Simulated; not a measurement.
**Si on Pb(111): change of the work function**

Wanted: Δφ(θ) for Si/Pb(111), starting from the fcc site.

Calculated with an electronic-structure code; plane-wave DFT, PBE, built-in PAW, in the first sound run; inputs show where later runs differ.

Report form: the programs' logs are mostly left out.

### 1. Starting point

The cell holds 4 atoms: 4 Pb. Its edges and angles: a = 3.500 Å, b = 3.500 Å, c = 26.574 Å, α = 90.0°, β = 90.0°, γ = 60.0°. Vacuum lies along c.

### 2. The clean slab

The bare slab comes first, as the zero from which every change is counted. The two lowest layers are held at bulk places and the upper ones relax. The dipole correction removes the false field that a one-sided slab makes across the periodic vacuum, so each face gets a flat vacuum level of its own.

Contents of input.yaml:

```yaml
crystal:
  lattice:
    - [3.5001785669, 0.0, 0.0]
    - [1.7500892834, 3.0312435567, 0.0]
    - [0.0, 0.0, 26.5736514975]
  atoms:
    - { symbol: Pb, position: [0.0, 0.0, 0.3386813438] }
    - { symbol: Pb, position: [0.3333333333, 0.3333333333, 0.4462271146] }
    - { symbol: Pb, position: [0.6666666667, 0.6666666667, 0.5537728854] }
    - { symbol: Pb, position: [0.0, 0.0, 0.6613186562] }
kpoints:
  mp_grid: { grid: [10, 10, 1] }
hamiltonian:
  xc: pbe
scf:
  occupations: { method: fermi_dirac, width: 0.1 }
  convergence: { dr2_threshold: 1.0e-08 }
efield:
  axis: 3
  dipole_correction: true
  ramp_position: 0.97
  ramp_width: 0.06
relax:
  f_tol: 0.02
  max_steps: 60
  constraints: [{ sites: [0, 1] }]
output:
  write_potential: true
  write_density: true
  volumetric_format: npy
```

Command:

```
$ dft run input.yaml --threads 4 --pin off --max-ram 12288MiB --backend cpu --events-out ev --progress --plain --runs-dir out
```

Wall time 8.6 s (4 threads of Arm Neoverse V1, shared host); peak memory 0.57 GiB.

The steps of the relaxation:

```
step  energy less that of the first step (eV)  largest force component (eV/Å)
   1                                   0.0000                          0.2121
   2                                  -0.0124                          0.0483
   3                                  -0.0130                          0.0023
```

Forces are held to the 6 operations that the run works with; a distortion that breaks them can't arise in this run.

The atoms that moved most (Å):

```
atom     dx     dy     dz  length
 Pb3  0.000  0.000  0.152   0.152
 Pb4  0.000  0.000  0.109   0.109
```

This step gave:

| Property | Result |
| --- | --- |
| energy at zero smearing | -47625.3114 eV |
| work function, upper face | 3.748 eV |
| dipole along the normal | -3.20e-4 e·Å |

Running mean over 2.858 Å of the planar mean; the ramp of the sawtooth is left out. Electron's electrostatic potential energy less the Fermi level against z:

```
z (Å)  electron's electrostatic potential energy less the Fermi level (eV)
  3.5                                                                 3.74
  4.0                                                                 3.74
  4.5                                                                 3.74
  5.0                                                                 3.73
  5.5                                                                 3.70
  6.0                                                                 3.59
  6.5                                                                 3.24
  7.0                                                                 1.92
  7.5                                                               -0.569
  8.0                                                                -3.19
  8.5                                                                -4.90
  9.0                                                                -5.37
  9.5                                                                -5.45
 10.0                                                                -5.47
 10.5                                                                -5.49
 11.0                                                                -5.49
 11.5                                                                -5.48
 12.0                                                                -5.42
 12.5                                                                -5.17
 13.0                                                                -4.76
 13.5                                                                -4.71
 14.0                                                                -4.95
 14.5                                                                -5.36
 15.0                                                                -5.49
 15.5                                                                -5.61
 16.0                                                                -5.71
 16.5                                                                -5.71
 17.0                                                                -5.60
 17.5                                                                -5.45
 18.0                                                                -5.16
 18.5                                                                -3.98
 19.0                                                                -1.54
 19.5                                                                 1.10
 20.0                                                                 2.93
 20.5                                                                 3.51
 21.0                                                                 3.68
 21.5                                                                 3.73
 22.0                                                                 3.74
 22.5                                                                 3.75
 23.0                                                                 3.75
```

The relaxation took 3 steps and lowered the energy by 0.013 eV; the largest force on the free atoms ends at 0.0023 eV/Å.

The work function of the upper face is 3.75 eV.

### 3. Adsorbate added, k-mesh 4×4×1, coverage 0.111 ML

System of this step: Si/Pb(111). The cell holds 37 atoms: 36 Pb and 1 Si. Cell: a = 10.501 Å, b = 10.501 Å, c = 28.470 Å, α = 90.0°, β = 90.0°, γ = 60.0°. Vacuum lies along c.

The clean slab as it ended is repeated in the plane and the adsorbate is set on one face; the cell's size fixes the coverage, and the k-mesh shrinks with it to keep the sampling density about even. Adsorbate and upper layers relax, since the dipole depends on the height.

Contents of input.yaml:

```yaml
crystal:
  lattice:
    - [10.5005357007, 1.0e-10, 0.0]
    - [5.2502678503, 9.0937306702, 0.0]
    - [0.0, 0.0, 28.4704941664]
  atoms:
    - { symbol: Pb, position: [0.0, 0.0, 0.316116747] }
    - { symbol: Pb, position: [0.1111111111, 0.1111111111, 0.4164972959] }
    - { symbol: Pb, position: [0.2222222222, 0.2222222222, 0.5222009591] }
    - { symbol: Pb, position: [0.0, 0.0, 0.6210695261] }
    - { symbol: Pb, position: [0.0, 0.3333333333, 0.316116747] }
    - { symbol: Pb, position: [0.1111111111, 0.4444444444, 0.4164972959] }
    - { symbol: Pb, position: [0.2222222222, 0.5555555556, 0.5222009591] }
    - { symbol: Pb, position: [0.0, 0.3333333333, 0.6210695261] }
    - { symbol: Pb, position: [0.0, 0.6666666667, 0.316116747] }
    - { symbol: Pb, position: [0.1111111111, 0.7777777778, 0.4164972959] }
    - { symbol: Pb, position: [0.2222222222, 0.8888888889, 0.5222009591] }
    - { symbol: Pb, position: [0.0, 0.6666666667, 0.6210695261] }
    - { symbol: Pb, position: [0.3333333333, 0.0, 0.316116747] }
    - { symbol: Pb, position: [0.4444444444, 0.1111111111, 0.4164972959] }
    - { symbol: Pb, position: [0.5555555556, 0.2222222222, 0.5222009591] }
    - { symbol: Pb, position: [0.3333333333, 0.0, 0.6210695261] }
    - { symbol: Pb, position: [0.3333333333, 0.3333333333, 0.316116747] }
    - { symbol: Pb, position: [0.4444444444, 0.4444444444, 0.4164972959] }
    - { symbol: Pb, position: [0.5555555556, 0.5555555556, 0.5222009591] }
    - { symbol: Pb, position: [0.3333333333, 0.3333333333, 0.6210695261] }
    - { symbol: Pb, position: [0.3333333333, 0.6666666667, 0.316116747] }
    - { symbol: Pb, position: [0.4444444444, 0.7777777778, 0.4164972959] }
    - { symbol: Pb, position: [0.5555555556, 0.8888888889, 0.5222009591] }
    - { symbol: Pb, position: [0.3333333333, 0.6666666667, 0.6210695261] }
    - { symbol: Pb, position: [0.6666666667, 0.0, 0.316116747] }
    - { symbol: Pb, position: [0.7777777778, 0.1111111111, 0.4164972959] }
    - { symbol: Pb, position: [0.8888888889, 0.2222222222, 0.5222009591] }
    - { symbol: Pb, position: [0.6666666667, 0.0, 0.6210695261] }
    - { symbol: Pb, position: [0.6666666667, 0.3333333333, 0.316116747] }
    - { symbol: Pb, position: [0.7777777778, 0.4444444444, 0.4164972959] }
    - { symbol: Pb, position: [0.8888888889, 0.5555555556, 0.5222009591] }
    - { symbol: Pb, position: [0.6666666667, 0.3333333333, 0.6210695261] }
    - { symbol: Pb, position: [0.6666666667, 0.6666666667, 0.316116747] }
    - { symbol: Pb, position: [0.7777777778, 0.7777777778, 0.4164972959] }
    - { symbol: Pb, position: [0.8888888889, 0.8888888889, 0.5222009591] }
    - { symbol: Pb, position: [0.6666666667, 0.6666666667, 0.6210695261] }
    - { symbol: Si, position: [0.1111111111, 0.1111111111, 0.683883253] }
kpoints:
  mp_grid: { grid: [4, 4, 1] }
hamiltonian:
  xc: pbe
scf:
  occupations: { method: fermi_dirac, width: 0.1 }
  convergence: { dr2_threshold: 1.0e-08 }
efield:
  axis: 3
  dipole_correction: true
  ramp_position: 0.97
  ramp_width: 0.06
relax:
  f_tol: 0.02
  max_steps: 60
  constraints:
    - { sites: [0, 1, 4, 5, 8, 9, 12, 13, 16, 17, 20, 21, 24, 25, 28, 29, 32, 33] }
output:
  bader: true
  write_potential: true
  write_density: true
  volumetric_format: npy
```

Run time: 10 min. Hardware: 4 threads; peak memory 7.9 GiB.

Relaxation path:

```
step  energy less that of the first step (eV)  largest force component (eV/Å)
   1                                   0.0000                          0.7057
   2                                  -0.1036                          0.1118
   3                                  -0.1110                          0.0384
   4                                  -0.1137                          0.0374
   5                                  -0.1152                          0.0087
```

The run keeps the 6 symmetry operations that it works with, so distortions that break them were not tested.

The atoms that moved most (Å):

```
atom      dx      dy     dz  length
Si37   0.000   0.000  0.242   0.242
 Pb4  -0.057  -0.033  0.198   0.208
Pb16   0.057  -0.033  0.198   0.208
 Pb8   0.000   0.066  0.198   0.208
 Pb3  -0.011  -0.006  0.109   0.110
Pb27   0.011  -0.006  0.109   0.110
Pb11   0.000   0.013  0.109   0.110
Pb24   0.000  -0.007  0.060   0.060
```

The relaxed structure:

```xyz
37
Lattice="10.5005 0.0000 0.0000 5.2503 9.0937 0.0000 0.0000 0.0000 28.4705" Properties=species:S:1:pos:R:3
Pb    0.0000    0.0000    9.0000
Pb    1.7501    1.0104   11.8579
Pb    3.4893    2.0146   14.9763
Pb   -0.0571   -0.0330   17.8798
Pb    1.7501    3.0312    9.0000
Pb    3.5002    4.0417   11.8579
Pb    5.2420    5.0568   14.8919
Pb    1.7501    3.0972   17.8798
Pb    3.5002    6.0625    9.0000
Pb    5.2503    7.0729   11.8579
Pb    7.0004    8.0959   14.9763
Pb    3.5066    6.0588   17.6708
Pb    3.5002    0.0000    9.0000
Pb    5.2503    1.0104   11.8579
Pb    7.0004    2.0113   14.8919
Pb    3.5573   -0.0330   17.8798
Pb    5.2503    3.0312    9.0000
Pb    7.0004    4.0417   11.8579
Pb    8.7587    5.0568   14.8919
Pb    5.2562    3.0347   17.7419
Pb    7.0004    6.0625    9.0000
Pb    8.7504    7.0729   11.8579
Pb   10.5155    8.0746   14.8261
Pb    7.0004    6.0556   17.7419
Pb    7.0004    0.0000    9.0000
Pb    8.7504    1.0104   11.8579
Pb   10.5114    2.0146   14.9763
Pb    7.0004    0.0074   17.6708
Pb    8.7504    3.0312    9.0000
Pb   10.5005    4.0417   11.8579
Pb   12.2506    5.0694   14.8261
Pb    8.7445    3.0347   17.7419
Pb   10.5005    6.0625    9.0000
Pb   12.2506    7.0729   11.8579
Pb   13.9857    8.0746   14.8261
Pb   10.4941    6.0588   17.6708
Si    1.7501    1.0104   19.7122
```

This step gave:

* energy at zero smearing: -429262.0363 eV
* work function, upper face: 4.155 eV
* work function, lower face: 3.761 eV
* dipole along the normal: -0.2078 e·Å
* step between the vacuum levels: 0.3938 eV

Running mean over 2.858 Å of the planar mean; the ramp of the sawtooth is left out. The electron's electrostatic potential energy less the Fermi level by z:

```
z (Å)  electron's electrostatic potential energy less the Fermi level (eV)
  3.5                                                                 3.76
  4.0                                                                 3.76
  4.5                                                                 3.76
  5.0                                                                 3.75
  5.5                                                                 3.71
  6.0                                                                 3.61
  6.5                                                                 3.25
  7.0                                                                 1.94
  7.5                                                               -0.562
  8.0                                                                -3.19
  8.5                                                                -4.90
  9.0                                                                -5.37
  9.5                                                                -5.46
 10.0                                                                -5.49
 10.5                                                                -5.50
 11.0                                                                -5.51
 11.5                                                                -5.50
 12.0                                                                -5.44
 12.5                                                                -5.15
 13.0                                                                -4.65
 13.5                                                                -4.55
 14.0                                                                -4.82
 14.5                                                                -5.32
 15.0                                                                -5.45
 15.5                                                                -5.47
 16.0                                                                -5.44
 16.5                                                                -5.41
 17.0                                                                -5.39
 17.5                                                                -5.41
 18.0                                                                -5.33
 18.5                                                                -4.59
 19.0                                                                -2.44
 19.5                                                                0.213
 20.0                                                                 2.31
 20.5                                                                 3.15
 21.0                                                                 3.58
 21.5                                                                 3.91
 22.0                                                                 4.08
 22.5                                                                 4.13
 23.0                                                                 4.15
 23.5                                                                 4.15
 24.0                                                                 4.15
 24.5                                                                 4.15
 25.0                                                                 4.15
```

The relaxation took 5 steps and lowered the energy by 0.12 eV; the largest force on the free atoms ends at 0.0087 eV/Å.

The covered face has 4.15 eV, +0.41 eV against the clean one; the bare back face has moved by +0.02 eV, a measure of how thin the slab is.

(Part 1 of 3 ends here.)

[Logs are printed without paths, hosts, clocks, repeated set-up lines and the standing remarks that a program may print on its own settings, such as how far it seeks lower states.]

[Hosts, paths, dates, database ids (printed as entryN), source tags and the programs' standing remarks are cut or masked in the printed files.]

[Maps of the electrostatic potential energy from the program leave out the sawtooth potential of an applied field or a dipole correction, so their vacuum need not be flat; planar profiles and work functions include it.]
